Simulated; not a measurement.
Entries from a set of simulations; values are calculated unless marked as measured.

```xyz
3
Lattice="3.203 0.000 0.000 -1.602 2.774 0.000 0.000 0.000 30.400" Properties=species:S:1:pos:R:3 subject="Lattice dynamics of MoSeS monolayer, Janus" method="DFT PBEsol, scalar-relativistic, plane waves, PAW" program="unnamed code" settings_of_one_run="cutoff 420 eV, 12×12×1 k-mesh, 6×6×1 q-mesh, fixed occupations" cost="5 runs, 14 min in all on 8 threads of Arm Neoverse V1, shared host (the runs of this entry)" notes="Values taken over the cell’s volume include its vacuum. The program’s warnings: phonon interpolation lacks quadrupole term. In a sheet or slab the interpolated bending branch near Γ is rough, since the rotational sum rule isn’t imposed. The program warns that the interpolation holds no quadrupole term, so branches close to Γ can be off in this crystal. The starting cell was built on a prototype and not taken from a measurement. These are harmonic frequencies at zero temperature: anharmonic shifts, linewidths and thermal expansion are left out." space_group_after_relaxation_within_0p01_a="P3m1" area_per_atom="2.96 Å²" gap_on_the_k_mesh="1.70 eV" highest_optical_mode_at_the_zone_centre_no_lo_to_term="442 cm⁻¹" lowest_optical_zone_centre_mode="207 cm⁻¹" largest_born_charge_third_of_the_trace="-1.05 e" lowest_mode_on_the_q_mesh_acoustic_modes_at_gamma_apart="39.7 cm⁻¹" highest_frequency_on_the_path_or_at_a_solved_wavevector="442 cm⁻¹" zero_point_energy_per_atom="46.0 meV" heat_capacity_at_300_k="21.9 J/(mol atoms K)" vibrational_entropy_at_300_k="25.3 J/(mol atoms K)" imaginary_modes_on_the_6x6x1_q_mesh="none"
Mo    0.000    1.849   10.024
S     1.602    0.925   11.549
Se    1.602    0.925    8.327
```

[Logs are printed without paths, hosts, clocks, repeated set-up lines and the standing remarks that a program may print on its own settings, such as how far it seeks lower states.]

[Hosts, paths, dates, database ids (printed as entryN), source tags and the programs' standing remarks are cut or masked in the printed files.]
